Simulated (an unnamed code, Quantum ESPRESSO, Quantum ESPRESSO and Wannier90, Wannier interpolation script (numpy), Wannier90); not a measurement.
**free-standing triangular V monolayer, spacing 3.216 A: anomalous Hall and Nernst conductivities from Wannier functions**

How large a transverse current does the Berry curvature of free-standing triangular V monolayer, spacing 3.216 A drive, and how does it follow the filling?

Program: Quantum ESPRESSO and Wannier90. Level of theory: PBE, plane waves, spinors with spin–orbit coupling; Wannier interpolation. Results are calculated unless marked as measured.

Report form: the programs' logs are mostly left out.

## Step 1: The structure

The cell holds 1 atom: 1 V. Cell: a = 3.216 Å, b = 3.216 Å, c = 14.000 Å, α = 90.0°, β = 90.0°, γ = 120.0°. model lattice. Vacuum lies along c.

 

## Step 2: The state with spin–orbit coupling

Anomalous and spin Hall currents need spin–orbit coupling here, so the states are spinors from the start. The run fixes the density and the energy scale for the windows of the Wannier step. With the coupling on, the direction of the moments lowers the symmetry and decides which components may be finite.

Starting order: parallel moments, majority spin along (0.00, 0.00, 1.00).

scf.in reads:

```
&control
  calculation = 'scf', prefix = 'w', outdir = './tmp', pseudo_dir = './pseudo'
/
&system
  ibrav = 0, nat = 1, ntyp = 1
  ecutwfc = 71
  occupations = 'smearing', smearing = 'fd', degauss = 0.003675
  nbnd = 29
  noncolin = .true., lspinorb = .true.
  starting_magnetization(1) = 0.173, angle1(1) = 0.0000, angle2(1) = 0.0000
/
&electrons
  conv_thr = 1e-09, mixing_beta = 0.4, mixing_mode = 'plain', electron_maxstep = 100
/
CELL_PARAMETERS angstrom
 3.21600000 0.00000000 0.00000000
 -1.60800000 2.78513800 0.00000000
 0.00000000 0.00000000 14.00000000
ATOMIC_SPECIES
 V 1.0 V.upf
ATOMIC_POSITIONS crystal
 V 0.00000000 0.00000000 0.50000000
K_POINTS automatic
 8 8 1 0 0 0
```

Run with:

```
OMP_NUM_THREADS=1 mpirun -n 2 pw.x -nk 2 -in scf.in > scf.out
```

The job ended after 44 s (2 MPI ranks of Arm Neoverse V2, shared host; 88 s of CPU time).

Read from the output:

```
Fermi energy           : -1.720 eV
magnetization          : 0, 0, 3.85 μB
absolute magnetization : 3.85 μB
```

Spin moment in the sphere by atom:

| atom | x (μB) | y (μB) | z (μB) | size |
| --- | --- | --- | --- | --- |
| V1 | 0.00 | 0.00 | 3.21 | 3.21 |

The run ends ferromagnetic, in the typed pattern.

## Step 3: Reference path

A path that lies mostly off the mesh serves as the test of the interpolation.

bands.in reads:

```
&control
  calculation = 'bands', prefix = 'w', outdir = './tmp', pseudo_dir = './pseudo', verbosity = 'low'
/
&system
  ibrav = 0, nat = 1, ntyp = 1
  ecutwfc = 71
  occupations = 'smearing', smearing = 'fd', degauss = 0.003675
  nbnd = 29
  noncolin = .true., lspinorb = .true.
  starting_magnetization(1) = 0.173, angle1(1) = 0.0000, angle2(1) = 0.0000
/
&electrons
  conv_thr = 1e-09, mixing_beta = 0.4, mixing_mode = 'plain', electron_maxstep = 100, diago_full_acc = .true.
/
CELL_PARAMETERS angstrom
 3.21600000 0.00000000 0.00000000
 -1.60800000 2.78513800 0.00000000
 0.00000000 0.00000000 14.00000000
ATOMIC_SPECIES
 V 1.0 V.upf
ATOMIC_POSITIONS crystal
 V 0.00000000 0.00000000 0.50000000
K_POINTS crystal_b
4
 0.00000000 0.00000000 0.00000000 10
 0.49999998 0.00000003 0.00000000 10
 0.33333332 0.33333337 0.00000000 10
 0.00000000 0.00000000 0.00000000 10
```

Run with:

```
OMP_NUM_THREADS=1 mpirun -n 2 pw.x -nk 2 -in bands.in > bands.out
```

Elapsed: 77 s, on 2 MPI ranks.

## Step 4: States on the Wannier mesh

This interface needs every point of a uniform mesh, without symmetry, and many empty states for the outer window.

nscf.in reads:

```
&control
  calculation = 'nscf', prefix = 'w', outdir = './tmp', pseudo_dir = './pseudo', verbosity = 'low'
/
&system
  ibrav = 0, nat = 1, ntyp = 1
  ecutwfc = 71
  occupations = 'smearing', smearing = 'fd', degauss = 0.003675
  nbnd = 89
  noncolin = .true., lspinorb = .true.
  starting_magnetization(1) = 0.173, angle1(1) = 0.0000, angle2(1) = 0.0000
  nosym = .true., noinv = .true.
/
&electrons
  conv_thr = 1e-09, mixing_beta = 0.4, mixing_mode = 'plain', electron_maxstep = 100, diago_full_acc = .true.
/
CELL_PARAMETERS angstrom
 3.21600000 0.00000000 0.00000000
 -1.60800000 2.78513800 0.00000000
 0.00000000 0.00000000 14.00000000
ATOMIC_SPECIES
 V 1.0 V.upf
ATOMIC_POSITIONS crystal
 V 0.00000000 0.00000000 0.50000000
K_POINTS crystal
25
 0.0000000000 0.0000000000 0.0000000000 0.04000000
 0.0000000000 0.2000000000 0.0000000000 0.04000000
 0.0000000000 0.4000000000 0.0000000000 0.04000000
 ... (the rest of the uniform mesh)
```

Run with:

```
OMP_NUM_THREADS=1 mpirun -n 2 pw.x -nk 2 -in nscf.in > nscf.out
```

The job ended after 4.7 min (2 MPI ranks; 9.4 min of CPU time).

## Step 5: The interface to Wannier90

Overlaps between neighbouring points give spreads and the position operator; the spin matrices serve the spin current.

pw2wan.in reads:

```
&inputpp
  outdir = './tmp', prefix = 'w', seedname = 'w'
  write_mmn = .true., write_amn = .true., write_spn = .true., spn_formatted = .true.
/
```

Run with:

```
OMP_NUM_THREADS=1 mpirun -n 2 pw2wannier90.x -in pw2wan.in > pw2wannier90.out
```

It took 46 s on 2 MPI ranks; 91 s of CPU time.

## Step 6: Wannier90

The subspace is chosen for smoothness across the zone with the frozen states kept; with no localisation steps the functions are the projections of the trial orbitals on that subspace.

w.win reads:

```
num_wann = 18
num_bands = 81
exclude_bands = 1-8
dis_win_max = 22.67
dis_froz_max = 1.28
dis_num_iter = 100
dis_conv_tol = 1e-7
dis_mix_ratio = 0.8
num_iter = 0
conv_tol = 1e-6
conv_window = 4
num_print_cycles = 50
guiding_centres = true
spinors = true
spn_formatted = true
write_u_matrices = true
begin projections
f=0.000000,0.000000,0.500000:s;p;d
end projections
begin unit_cell_cart
ang
 3.21600000 0.00000000 0.00000000
 -1.60800000 2.78513800 0.00000000
 0.00000000 0.00000000 14.00000000
end unit_cell_cart
begin atoms_frac
V 0.00000000 0.00000000 0.50000000
end atoms_frac
mp_grid = 5 5 1
begin kpoints
 0.0000000000 0.0000000000 0.0000000000
 0.0000000000 0.2000000000 0.0000000000
 0.0000000000 0.4000000000 0.0000000000
 ... (the rest of the uniform mesh)
end kpoints
```

Run with:

```
OMP_NUM_THREADS=1 mpirun -n 2 wannier90.x w > wannier90.out
```

Numbers from this step:

```
gauge-invariant spread : 18.55 Å²
diagonal spread        : 1.52e-5 Å²
off-diagonal spread    : 12.76 Å²
total spread           : 31.31 Å²
```

## Step 7: Check of the interpolation

Before any sum the model is held against the path.

w.win reads:

```
(the same file with)
geninterp = true
```

Run with:

```
OMP_NUM_THREADS=1 postw90.x w > geninterp.out
```

Wannier model against the run's bands. Electronic bands along the path, in eV, zero at the Fermi level; # counts the bands kept:

| point | #2 | #3 | #4 | #5 | #6 | #7 | #8 | #9 |
| --- | --- | --- | --- | --- | --- | --- | --- | --- |
| Γ | -2.64 | -0.94 | -0.58 | -0.53 | 0.34 | 0.38 | 0.41 | 1.59 |
| halfway | -1.41 | -0.92 | -0.69 | -0.61 | 0.04 | 0.28 | 1.58 | 1.65 |
| M | -1.03 | -0.29 | 0.15 | 0.26 | 0.72 | 0.81 | 1.32 | 2.27 |
| halfway | -0.90 | -0.37 | -0.26 | -0.10 | 0.64 | 1.52 | 1.71 | 2.19 |
| K | -1.04 | -0.58 | -0.55 | -0.23 | 1.21 | 1.22 | 1.99 | 2.01 |
| halfway | -1.06 | -0.98 | -0.74 | -0.55 | 0.16 | 0.32 | 1.52 | 1.56 |
| Γ | -2.64 | -0.94 | -0.58 | -0.53 | 0.34 | 0.38 | 0.41 | 1.59 |

The same for DFT:

| point | #2 | #3 | #4 | #5 | #6 | #7 | #8 | #9 |
| --- | --- | --- | --- | --- | --- | --- | --- | --- |
| Γ | -2.64 | -0.94 | -0.58 | -0.53 | 0.34 | 0.38 | 0.41 | 1.59 |
| M | -1.04 | -0.29 | 0.16 | 0.27 | 0.67 | 0.73 | 1.37 | 2.11 |
| K | -1.02 | -0.57 | -0.55 | -0.23 | 1.24 | 1.25 | 1.97 | 1.99 |
| Γ | -2.64 | -0.94 | -0.58 | -0.53 | 0.34 | 0.38 | 0.41 | 1.59 |

This step gave:

```yaml
miss_along_the_path_near_the_fermi_energy_r_m_s: 0.0354 eV
miss_along_the_path_near_the_fermi_energy_largest: 0.2286 eV
```

## Step 8: Hall conductivity by postw90

postw90 sums the same curvature point by point at zero temperature, here on a coarse mesh as a check of size and sign.

w.win reads:

```
(the same file with)
berry = true
berry_task = ahc
berry_kmesh = 55 55 1
berry_curv_adpt_kmesh = 3
berry_curv_adpt_kmesh_thresh = 50
fermi_energy_min = -2.7197
fermi_energy_max = -0.7197
fermi_energy_step = 0.1
```

Run with:

```
OMP_NUM_THREADS=1 mpirun -n 2 postw90.x w > ahc.out
```

T = 0 K, mesh [55, 55, 1]. Anomalous Hall conductivity, xy against shift of the Fermi energy, zero at the Fermi energy typed for the model:

| shift of the Fermi energy (eV) | anomalous Hall conductivity, xy (e²/h) |
| --- | --- |
| -1.000 | -0.095 |
| -0.900 | 0.039 |
| -0.800 | 0.085 |
| -0.700 | 0.185 |
| -0.600 | 0.636 |
| -0.500 | 0.679 |
| -0.400 | 0.209 |
| -0.300 | 0.094 |
| -0.200 | 0.044 |
| -0.100 | 0.015 |
| 0.000 | -0.032 |
| 0.100 | -0.29 |
| 0.200 | -0.079 |
| 0.300 | -0.114 |
| 0.400 | -1.04 |
| 0.500 | -0.206 |
| 0.600 | -0.223 |
| 0.700 | -0.116 |
| 0.800 | -0.147 |
| 0.900 | -0.052 |
| 1.000 | -0.058 |

The scan is centred on the Fermi energy typed for the model. At zero temperature and on this coarse mesh it is a rough check: at zero shift it gives -0.032 against -0.188 from the script's dense sum, whose Fermi energy is moved by +49 meV.

## Step 9: Sums over the zone

The Berry curvature peaks sharply where spin–orbit coupling splits states near the Fermi energy, so the sum is repeated on finer meshes, and a temperature smooths the occupation step.

A script takes Wannier90's subspace and gauge as they are, with no iterations of its own, and reads the exact spin matrices. Pairs of states closer than 0.02 eV are damped in the spin and orbital sums (the key broadening serves the optics alone). Meshes are rounded to multiples of the Wannier mesh, and the results are averaged over the point group, which imposes its zeros and equalities. The key l_leaves_out drops the listed p shells from the orbital operator. The cell holds 14.0 Å along the normal, vacuum included. Logs give S/cm of that cell; tables and results give the sheet's conductance, and components with a current or field along the normal have no meaning. The axis is that of the majority spin, which the programs print as a positive magnetization.

berry.in reads:

```
seed = w
model = wannier90
reduce_mesh = true
fermi_energy = -1.71973
temperature = 300
threads = 2
electrons = 5
moments = 0.000 0.000 3.213
meshes = 60 60 1  125 125 1  190 190 1
outer_window = -6.13 22.67
frozen_window = -6.13 1.28
l_leaves_out = 2  # p shells of the metals
broadening = 0.05
plane = -0.5 -0.5 -0.0  1 0 0  0 1 0
plane_points = 61
node_window = 0.2
node_mesh = 14
```

Run with:

```
python berry.py berry.in
```

Run time: 4 s. Hardware: 2 threads; peak memory 0.16 GiB; 6.3 s of CPU time.

Counting electrons on the dense mesh moves the Fermi energy by +49 meV from the typed one; the mesh and smearing of the self-consistent run and the miss of the model all enter. All sums of the script use the moved value.

The model follows the run's bands within 1.5 eV of the Fermi energy to 35 meV r.m.s. and 229 meV at worst, inside the 50 and 400 meV that were set as limits.

On the meshes from coarse to fine the Hall conductance at 300 K reads -0.158, -0.146 and -0.188 e²/h. The last step changes it by about 22 %, so the sum is not converged.

On the meshes from coarse to fine the spin Hall component z:xy at 300 K reads -0.032, -0.030 and -0.036 (hbar/e) e²/h. The value is small, and the last step changes it by about 0.007.

T = 300 K, mesh [190, 190, 1]. The anomalous Hall conductivity, xy by shift of the Fermi energy, zero at the neutral filling:

| shift of the Fermi energy (eV) | anomalous Hall conductivity, xy (e²/h) |
| --- | --- |
| -1.50 | 0.1 |
| -1.40 | 0.268 |
| -1.35 | 0.576 |
| -1.25 | 0.72 |
| -1.20 | 0.225 |
| -1.10 | -0.353 |
| -1.00 | -0.027 |
| -0.95 | 0.029 |
| -0.85 | 0.22 |
| -0.75 | 0.259 |
| -0.70 | 0.442 |
| -0.60 | 1.18 |
| -0.55 | 0.811 |
| -0.45 | 0.285 |
| -0.35 | 0.134 |
| -0.30 | -0.068 |
| -0.20 | 0.02 |
| -0.10 | -0.046 |
| -0.05 | -0.158 |
| 0.00 | -0.188 |
| 0.05 | -0.158 |
| 0.10 | -0.127 |
| 0.20 | -0.096 |
| 0.30 | -0.211 |
| 0.35 | -0.457 |
| 0.45 | -0.275 |
| 0.55 | -0.31 |
| 0.60 | -0.725 |
| 0.70 | -1.09 |
| 0.75 | -0.342 |
| 0.85 | -0.067 |
| 0.95 | -0.072 |
| 1.00 | -0.121 |
| 1.10 | -0.324 |
| 1.20 | 0.023 |
| 1.25 | -0.057 |
| 1.35 | -0.196 |
| 1.40 | -0.185 |
| 1.50 | -0.25 |

T = 300 K, mesh [190, 190, 1]. The spin Hall conductivity, z:xy by shift of the Fermi energy, zero at the neutral filling:

| shift of the Fermi energy (eV) | spin Hall conductivity, z:xy ((hbar/e) e²/h) |
| --- | --- |
| -1.50 | -0.05 |
| -1.35 | -0.262 |
| -1.20 | -0.106 |
| -1.05 | 0.076 |
| -0.95 | -0.023 |
| -0.80 | -0.123 |
| -0.65 | -0.42 |
| -0.50 | -0.21 |
| -0.35 | -0.06 |
| -0.20 | -0.016 |
| -0.05 | -0.035 |
| 0.00 | -0.036 |
| 0.05 | -0.018 |
| 0.20 | 0.04 |
| 0.35 | 0.201 |
| 0.50 | 0.106 |
| 0.65 | 0.335 |
| 0.80 | 0.036 |
| 0.95 | -0.005 |
| 1.05 | -0.071 |
| 1.20 | 0.024 |
| 1.35 | 0.068 |
| 1.50 | 0.036 |

The orbital current is built from atom-centred L of d and f shells and p of p-block atoms; its size, and at times its sign, hang on that choice and on the model.

T = 300 K, mesh [190, 190, 1]. Table of orbital Hall conductivity, z:xy by shift of the Fermi energy, zero at the neutral filling:

| shift of the Fermi energy (eV) | orbital Hall conductivity, z:xy ((hbar/e) e²/h) |
| --- | --- |
| -1.50 | 1.54 |
| -1.40 | 1.71 |
| -1.30 | 1.58 |
| -1.20 | 1.14 |
| -1.10 | 1.09 |
| -1.00 | 1.23 |
| -0.90 | 1.56 |
| -0.80 | 2.02 |
| -0.65 | 2.16 |
| -0.55 | 2.33 |
| -0.45 | 2.60 |
| -0.35 | 2.31 |
| -0.25 | 2.27 |
| -0.15 | 2.37 |
| -0.05 | 2.48 |
| 0.00 | 2.55 |
| 0.05 | 2.63 |
| 0.15 | 2.77 |
| 0.25 | 2.89 |
| 0.35 | 2.29 |
| 0.45 | 2.16 |
| 0.55 | 2.44 |
| 0.65 | 2.20 |
| 0.80 | 2.22 |
| 0.90 | 2.48 |
| 1.00 | 2.72 |
| 1.10 | 2.47 |
| 1.20 | 2.14 |
| 1.30 | 2.11 |
| 1.40 | 2.00 |
| 1.50 | 2.19 |

Sign(Ω) log10(1 + |Ω|/Å²), Ω along z of the filled states over k along [1.0, 0.0, 0.0] and k along [0.0, 1.0, 0.0].

Values, 12 rows by 16 columns, each cell a mean:
```
-0.01  0.03  0.03  0.12  0.10  0.14  0.02  0.02 -0.01  0.00  0.01  0.00  0.00  0.01  0.00 -0.01
 0.03  0.12  0.05  0.01 -0.02 -0.01  0.01  0.06  0.09  0.03  0.01  0.00  0.00  0.00  0.00  0.01
 0.02  0.14 -0.02 -0.05 -0.05 -0.04 -0.04 -0.05 -0.03  0.01  0.13  0.01  0.00  0.00  0.00  0.01
 0.01  0.12 -0.03 -0.05  0.02  0.03  0.03  0.03 -0.01 -0.04  0.00  0.09  0.03  0.00  0.00  0.01
 0.02  0.11 -0.03 -0.04  0.03  0.06  0.13  0.14  0.07  0.02 -0.03 -0.03  0.11  0.02  0.01  0.01
 0.01  0.09 -0.01 -0.05  0.02  0.07  0.19  0.04  0.12  0.12  0.03 -0.03 -0.03  0.05  0.06 -0.01
-0.01  0.06  0.05 -0.03 -0.03  0.03  0.12  0.12  0.04  0.19  0.07  0.02 -0.05 -0.01  0.09  0.01
 0.01  0.01  0.02  0.11 -0.03 -0.03  0.02  0.07  0.14  0.13  0.06  0.03 -0.04 -0.03  0.11  0.02
 0.01  0.00  0.00  0.03  0.09  0.00 -0.04 -0.01  0.03  0.03  0.03  0.02 -0.05 -0.03  0.12  0.01
 0.01  0.00  0.00  0.00  0.01  0.13  0.01 -0.03 -0.05 -0.04 -0.04 -0.05 -0.05 -0.02  0.14  0.02
 0.01  0.00  0.00  0.00  0.00  0.01  0.03  0.09  0.06  0.01 -0.01 -0.02  0.01  0.05  0.12  0.03
-0.01  0.00  0.01  0.00  0.00  0.01  0.00 -0.01  0.02  0.02  0.14  0.10  0.12  0.03  0.03 -0.01
```
Columns: k along [1.0, 0.0, 0.0] from -0.5 to 0.5; rows upwards: k along [0.0, 1.0, 0.0] from -0.5 to 0.5.

## Step 10: Summary of results

```json
{
  "state": "ferromagnetic",
  "anomalous Hall conductivity at 300 K, σ_xy": "-0.188 e²/h",
  "anomalous Nernst conductivity at 300 K": "-0.053 nA/K, in doubt",
  "spin Hall conductivity z:xy (spin:current,field) at 300 K": "-0.036 (hbar/e) e²/h",
  "Wannier functions": "18, miss along the path 35 meV r.m.s. near the Fermi energy"
}
```

In words: At 300 K the intrinsic Hall conductivity of the sheet is -0.188 e²/h (in doubt, see below). The spin Hall conductivity z:xy is -0.036 (hbar/e) e²/h. Within ±1.0 eV this spin Hall component is largest in size, about -0.55, with the Fermi energy shifted by -0.60 eV, and it changes sign in that range; away from zero shift the mesh wasn't checked. In doubt: the Hall value (not converged in the mesh) and the Nernst value (not converged in the mesh). A shift of the Fermi energy by ±0.1 eV moves the largest component between -0.188 and -0.046 e²/h, so doping, disorder or another functional can change it much. The curvature on the map reaches about 12 Å². In the results only the spin Hall component with the spin along the moments is given; where spin–orbit splittings are small, it also hangs on the damping of close pairs (0.02 eV here). Only the intrinsic part is computed; wherever there are carriers, scattering adds side-jump and skew parts of either sign. The typed magnetic state was kept; it was not shown to be the lowest, and a real sample may order otherwise. The atoms were not relaxed.

[Logs and program files are shortened in this print: banners, set-up blocks, solver, clock and traceback lines can be left out without a mark of their own.]

[Logs are printed without paths, hosts, clocks, repeated set-up lines and the standing remarks that a program may print on its own settings, such as how far it seeks lower states.]

[Hosts, paths, dates, database ids (printed as entryN), source tags and the programs' standing remarks are cut or masked in the printed files.]

[Where a cell is said to come from a database of computed structures, the database is the Materials Project.]

[Lattice constants of own cells that a recipe calls measured were typed without a cited source.]

[This study's Quantum ESPRESSO runs used version 7.5.]
